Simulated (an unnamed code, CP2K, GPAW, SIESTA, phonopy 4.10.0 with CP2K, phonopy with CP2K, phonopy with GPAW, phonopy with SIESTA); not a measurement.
# TiO2 (P-3m1): zone-centre modes from displaced atoms, part 4 of 4

Wanted: relaxed cell and Γ modes of TiO2 (P-3m1), from more than one program.

unnamed code; DFT LDA, scalar-relativistic, plane waves, PAW (first level; the others are named where they enter).

So far, highest optical zone-centre mode (no LO-TO term) (cm⁻¹): step 6 (linear response in the unnamed code, LDA) 647; step 9 (from forces to phonons, SIESTA LDA DZP) 648; step 13 (force constants by phonopy, SIESTA LDA TZP) 652.

## 16. Forces on displaced atoms, CP2K GFN1-xTB

Level of this step: GFN1-xTB tight binding, periodic (CP2K).

In this tall cell the chosen directions point almost along c, so the in-plane shifts are only some thousandths of an Å and the in-plane and shear modes carry more noise.

File forces.py:

```python
import os
import numpy as np
from ase.io import read, write
from ase.calculators.cp2k import CP2K
from glob import glob

INP = '''&FORCE_EVAL
 &DFT
  &QS
   METHOD xTB
   EPS_DEFAULT 1E-12
   &XTB
    GFN_TYPE 1
    DO_EWALD T
    CHECK_ATOMIC_CHARGES F
   &END
  &END
  &POISSON
   &EWALD
    EWALD_TYPE SPME
    ALPHA 1.0
    GMAX 75
   &END
  &END
  &KPOINTS
   SCHEME MONKHORST-PACK 9 9 1
   GAMMA_CENTERED T
  &END
  &SCF
   EPS_SCF 1E-6
   SCF_GUESS ATOMIC
   ADDED_MOS 8
   &DIAGONALIZATION
   &END
   &MIXING
    METHOD BROYDEN_MIXING
    ALPHA 0.2
    NBUFFER 10
   &END
   &SMEAR
    METHOD FERMI_DIRAC
    ELECTRONIC_TEMPERATURE 300
   &END
  &END
 &END
&END'''

def calculator(label):
    return CP2K(command='mpirun -n 2 cp2k.psmp -s', label=label, xc=None, basis_set=None, basis_set_file=None, potential_file=None,
                pseudo_potential=None, cutoff=None, max_scf=200, poisson_solver=None, stress_tensor=False, print_level='MEDIUM', inp=INP)

forces = []
for name in sorted(glob('POSCAR-*')):
    atoms = read(name, format='vasp')
    atoms.calc = calculator(name.replace('POSCAR', 'disp'))
    forces.append(atoms.get_forces())
    print(name, 'energy', round(atoms.get_potential_energy(), 6), 'eV  largest force', round(float(abs(forces[-1]).max()), 5), 'eV/A', flush=True)
    atoms.calc.close()
np.save('forces.npy', np.array(forces))
```

File POSCAR:

```
Ti O 
 1.0000000000000000
     2.9343844876035412    0.0000000000000000    0.0000000000000000
    -1.4671922688017704    2.5412514963018937    0.0000000000000000
     0.0000000000000000    0.0000000000000000   28.3079999999999998
 Ti  O  
   1   2
Direct
  0.0000000000000000  0.0000000000000000  0.3532570000000001
  0.3333333333333334  0.6666666666666666  0.3865270500000000
  0.6666666666666667  0.3333333333333333  0.3199869500000001
```

File displace.py:

```python
import phonopy
from phonopy.interface.calculator import read_crystal_structure, write_supercells_with_displacements

cell, info = read_crystal_structure('POSCAR', interface_mode='vasp')
ph = phonopy.Phonopy(cell, supercell_matrix=[1, 1, 1], primitive_matrix='P')
ph.generate_displacements(distance=0.03)
write_supercells_with_displacements('vasp', ph.supercell, ph.supercells_with_displacements)
ph.save('phonopy_disp.yaml')
print(len(ph.supercells_with_displacements), 'displaced supercells of', len(ph.supercell), 'atoms')
```

The run is started by

```console
$ python displace.py
$ python forces.py
```

What it wrote:

```text
POSCAR-001 energy -292.323748 eV  largest force 0.52244 eV/A
POSCAR-002 energy -292.325911 eV  largest force 0.37716 eV/A
POSCAR-003 energy -292.325707 eV  largest force 0.39245 eV/A
```

Hardware: 2 MPI ranks of Arm Neoverse V1, shared host.

The largest force components lie between 0.38 and 0.52 eV/Å.

## 17. Force constants by phonopy, CP2K GFN1-xTB

File phonons.py:

```python
import numpy as np
import phonopy

ph = phonopy.load('phonopy_disp.yaml', produce_fc=False, is_nac=False)
f = np.load('forces.npy')
ph.forces = f - f.mean(axis=1, keepdims=True)
ph.produce_force_constants()
ph.symmetrize_force_constants()
ph.run_qpoints([[0, 0, 0]])
print('THz', np.round(ph.qpoints.frequencies[0], 3))
ph.set_irreps([0, 0, 0], degeneracy_tolerance=0.05)
ph.show_irreps()
```

The run is started by

```console
$ python phonons.py
```

What it wrote:

```text
THz [-2.902 -2.902 -0.     0.     0.    10.06  10.06  14.939 16.129]

-------------------------------
  Irreducible representations
-------------------------------
q-point: [0. 0. 0.]
Point group: -3m
Point group at q-point: -3m

Original rotation matrices:

     1         2         3         4         5         6
 --------  --------  --------  --------  --------  --------
  1  0  0  -1  0  0   0 -1  0   0  1  0  -1  1  0   1 -1  0
  0  1  0   0 -1  0   1 -1  0  -1  1  0  -1  0  0   1  0  0
  0  0  1   0  0 -1   0  0  1   0  0 -1   0  0  1   0  0 -1

     7         8         9        10        11        12
 --------  --------  --------  --------  --------  --------
[...]
Transformation matrix:

 1.000  0.000  0.000
 0.000  1.000  0.000
 0.000  0.000  1.000

Rotation matrices after transformation matrix:

     E         i        C3        S6        C3        S6
 --------  --------  --------  --------  --------  --------
[...]
C2'       sgd       C2'       sgd       C2'       sgd
 --------  --------  --------  --------  --------  --------
[...]
1  0  0  -1  0  0   0 -1  0   0  1  0  -1  1  0   1 -1  0
  0  0 -1   0  0  1   0  0 -1   0  0  1   0  0 -1   0  0  1

Character table:

  1 (  -2.902): Eu
    ( 2,   0.0) ( 2, 180.0) ( 1, 180.0) ( 1,   0.0) ( 1, 180.0) ( 1,   0.0)
    ( 0,   0.0) ( 0,   0.0) ( 0,   0.0) ( 0,   0.0) ( 0,   0.0) ( 0,   0.0)

  3 (  -0.000): Not found. Try adjusting tolerance value in IRREPS.
    ( 3,   0.0) ( 3, 180.0) ( 0,   0.0) ( 0,   0.0) ( 0,   0.0) ( 0,   0.0)
[...]
6 (  10.060): Eg
[...]
8 (  14.939): A2u
[...]
9 (  16.129): A1g
    ( 1,   0.0) ( 1,   0.0) ( 1,   0.0) ( 1,   0.0) ( 1,   0.0) ( 1,   0.0)
    ( 1,   0.0) ( 1,   0.0) ( 1,   0.0) ( 1,   0.0) ( 1,   0.0) ( 1,   0.0)
```

Numbers from this step:

| Property | Result |
| --- | --- |
| highest optical zone-centre mode (no LO-TO term) | 538.0 cm⁻¹ |
| lowest optical zone-centre mode | -96.81 cm⁻¹ |

No LO-TO term; unit eigenvectors of the mass-weighted matrix. Modes at Γ, with each element's share of the kinetic energy (negative means imaginary):

| mode | frequency (cm⁻¹) | Ti % | O % |
| --- | --- | --- | --- |
| 1 | -96.8 | 40 | 60 |
| 2 | -96.8 | 40 | 60 |
| 3 | 0.0 | 60 | 40 |
| 4 | 0.0 | 60 | 40 |
| 5 | 0.0 | 60 | 40 |
| 6 | 335.6 | 0 | 100 |
| 7 | 335.6 | 0 | 100 |
| 8 | 498.3 | 40 | 60 |
| 9 | 538.0 | 0 | 100 |

Displacements in mode 1 (-96.8 cm⁻¹), the largest set to 1:
```
Ti1  0.00  0.67  0.00
O2   0.00 -1.00  0.00
O3   0.00 -1.00  0.00
```

Displacements in mode 9 (538.0 cm⁻¹), the largest set to 1:
```
Ti1  0.00  0.00  0.00
O2   0.00  0.00 -1.00
O3   0.00  0.00  1.00
```

The highest optical mode goes from 647 cm⁻¹ in the first level to 538 cm⁻¹ in the same cell, which was relaxed with LDA and not with GFN1-xTB. An imaginary mode of 97i cm⁻¹ appears.

## 18. The two compared: unnamed-code LDA and CP2K GFN1-xTB

Modes are paired by rank here, not by symmetry.

Worked out from the results:

```
root-mean-square difference : 209.5 cm⁻¹
largest difference          : 296.9 cm⁻¹
```

Mode numbers are those of the first run; the acoustic modes at Γ are left out. Frequencies side by side, by row:

| q (reciprocal lattice) | mode | unnamed-code LDA (cm⁻¹) | CP2K GFN1-xTB (cm⁻¹) |
| --- | --- | --- | --- |
| 0 0 0 | 4 | 200.1 | -96.81 |
| 0 0 0 | 5 | 200.1 | -96.81 |
| 0 0 0 | 6 | 514.6 | 335.6 |
| 0 0 0 | 7 | 514.6 | 335.6 |
| 0 0 0 | 8 | 603.8 | 498.3 |
| 0 0 0 | 9 | 647 | 538 |

The largest difference on the solved modes is 296.9 cm⁻¹, 46 % of the first level's highest frequency, between 200 and 97i cm⁻¹ as paired by rank.

## 19. All levels side by side

Results are set side by side.

Optical modes at the zone centre, no LO-TO term. Levels:

| level | volume (Å³/atom) | highest (cm⁻¹) | median (cm⁻¹) | lowest optical (cm⁻¹) | imaginary modes | CPU time (s) |
| --- | --- | --- | --- | --- | --- | --- |
| unnamed-code LDA | 70.36 | 647 | 514.6 | 200.1 | 0 | 110.9 |
| SIESTA LDA DZP | 70.36 | 648 | 508.7 | 160.6 | 0 | – |
| SIESTA LDA TZP | 70.36 | 652.3 | 528.1 | 194.8 | 0 | – |
| CP2K GFN1-xTB | 70.36 | 538 | 335.6 | -96.8 | 2 | – |

The highest mode spans 538.0 to 652.3 cm⁻¹ over the rows.

## 20. Outcome

| Property | Result |
| --- | --- |
| space group after relaxation | P-3m1 |
| area per atom | 2.49 Å² |
| gap on the k-mesh | 2.85 eV |
| highest and lowest optical mode, unnamed-code LDA | 647 and 200 cm⁻¹ |
| highest and lowest optical mode, SIESTA LDA DZP | 648 and 161 cm⁻¹ |
| highest and lowest optical mode, SIESTA LDA TZP | 652 and 195 cm⁻¹ |
| highest and lowest optical mode, CP2K GFN1-xTB | 538 and -97 cm⁻¹ |
| highest optical zone-centre mode (no LO-TO term) (first level) | 647.0 cm⁻¹ |

**Reading.** With unnamed-code LDA the optical modes of TiO2 at the zone centre run from 200 to 647 cm⁻¹, so it is stable at Γ. In the first level's cell, SIESTA LDA TZP misses unnamed-code LDA by 1.7 %, and CP2K GFN1-xTB, the farthest of those kept, misses it by 32 % of its highest frequency (root mean square). Of the further levels SIESTA LDA DZP and SIESTA LDA TZP stand closest, 3.6 % apart by the same measure. Imaginary modes count as negative numbers here; near zero a small change of the force constants moves a frequency far, so these shares overstate differences in soft modes and another measure could rank the levels otherwise. Where modes are paired by rank, a crossing of modes can hide larger changes than these shares show. Run on this crystal but set aside and not shown: GPAW LDA dzp (a grid too coarse for forces; it missed the first level by 15 % in the root mean square). Only CP2K GFN1-xTB has imaginary modes at the zone centre. Fitted and semiempirical models are trusted only near the systems that they were fitted to. These are harmonic frequencies at zero temperature: anharmonic shifts and linewidths and thermal expansion are left out. The sheet is repeated along c with vacuum between and no cut of the Coulomb interaction. The sheet was typed on a prototype.

[Host names and launcher messages were left out of these logs when they were recorded.]

[Logs are printed without paths, hosts, clocks, repeated set-up lines and the standing remarks that a program may print on its own settings, such as how far it seeks lower states.]

[Hosts, paths, dates, database ids (printed as entryN), source tags and the programs' standing remarks are cut or masked in the printed files.]
